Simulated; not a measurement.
## GeSe (model cell, started as zinc blende), mode at q = (0, -0.5, -0.5) of 70.2i cm⁻¹, pattern of space group no. 20: energy from the parent against largest atomic shift, fitted and tested on a withheld row

System: GeSe (model cell, started as zinc blende), mode at q = (0, -0.5, -0.5) of 70.2i cm⁻¹, pattern of space group no. 20, 2 Ge and 2 Se in the cell. Cell as run: a = 4.406, b = 4.406, c = 6.232 Å, angles 90.0, 90.0, 90.0°, 4 atoms. From the study “GeSe (model cell, started as zinc blende): a soft mode frozen in”.

Method: DFT PBEsol, scalar-relativistic, plane waves, PAW. Settings shared by all rows: cutoff 420 eV, Methfessel-Paxton occupations, smearing width 0.15 eV. Each path keeps the symmetry of its pattern, so a lower phase may lie along a pattern not tried. A phonon run warned that its eigensolver left some bands unconverged in a pass. The starting cell was built on a prototype and not taken from a measurement, so the phase need not exist.

Results; the value marked ? is withheld:

```csv
largest atomic shift (Å),energy from the parent (meV/atom)
0,0.00
0.04,-0.52
0.08,-2.04
0.14,-5.70
0.22,-10.79
0.32,-14.21
0.45,?
0.6,21.01
```

**Question.** Fit the rows given and predict the energy from the parent at largest atomic shift = 0.45 Å.

**Law.** Measured from the parent, where it is zero, the energy is expanded in even powers of the amplitude, as for a mode whose two signs are alike. In symbols, E = c2 u² + c4 u⁴ + c6 u⁶, with energy from the parent in meV/atom.

**Fit.** Least squares on 6 rows gives c2 = -318.995, c4 = 2047.57 and c6 = -2776.01.

```csv
largest atomic shift (Å),computed,fit,computed − fit
0.04,-0.52,-0.505,-0.015
0.08,-2.04,-1.958,-0.082
0.14,-5.70,-5.487,-0.213
0.22,-10.79,-10.958,0.168
0.32,-14.21,-14.175,-0.035
0.6,21.01,21.009,0.001
```

The quadratic term is negative, so the parent is unstable along this mode; the fit's minimum lies at u = 0.312 Å, 14.2 meV/atom down.

**Prediction.** At largest atomic shift = 0.45 Å the law predicts -3.685 meV/atom. The computed value is -8.03 meV/atom, 4.345 below the prediction (117.9 % of it). The row lies between fitted rows, so this is an interpolation. The miss is 37 times the rms residual of the fit, 0.117.

So the prediction fails: the law follows the fitted rows but not this one.

Measured cost of this study's runs, whether or not they are used above (PBEsol, GeSe, cutoff 420 eV), all on 4 threads of Arm Neoverse N1, shared host:

| run | atoms | k-mesh | q-mesh | runs | wall time |
| --- | --- | --- | --- | --- | --- |
| SCF | 2 | 6×6×6 | – | 1 | 1.4 s |
| cell relaxation | 2 | 10×10×10 | – | 1 | 13 s |
| cell relaxation | 2 | 12×12×12 | – | 1 | 13 s |
| DFPT phonons | 2 | 12×12×12 | – | 1 | 32 s |
| DFPT phonons | 2 | 12×12×12 | 4×4×4 | 1 | 14 min |
| SCF | 4 | 8×8×6 | – | 17 | 8.5 to 84 s each |
| cell relaxation | 4 | 8×8×6 | – | 1 | 7.7 min |
| cell relaxation | 2 | 8×8×8 | – | 1 | 13 s |
| DFPT phonons | 2 | 8×8×8 | – | 1 | 5.4 min |

[Logs are printed without paths, hosts, clocks, repeated set-up lines and the standing remarks that a program may print on its own settings, such as how far it seeks lower states.]

[Hosts, paths, dates, database ids (printed as entryN), source tags and the programs' standing remarks are cut or masked in the printed files.]
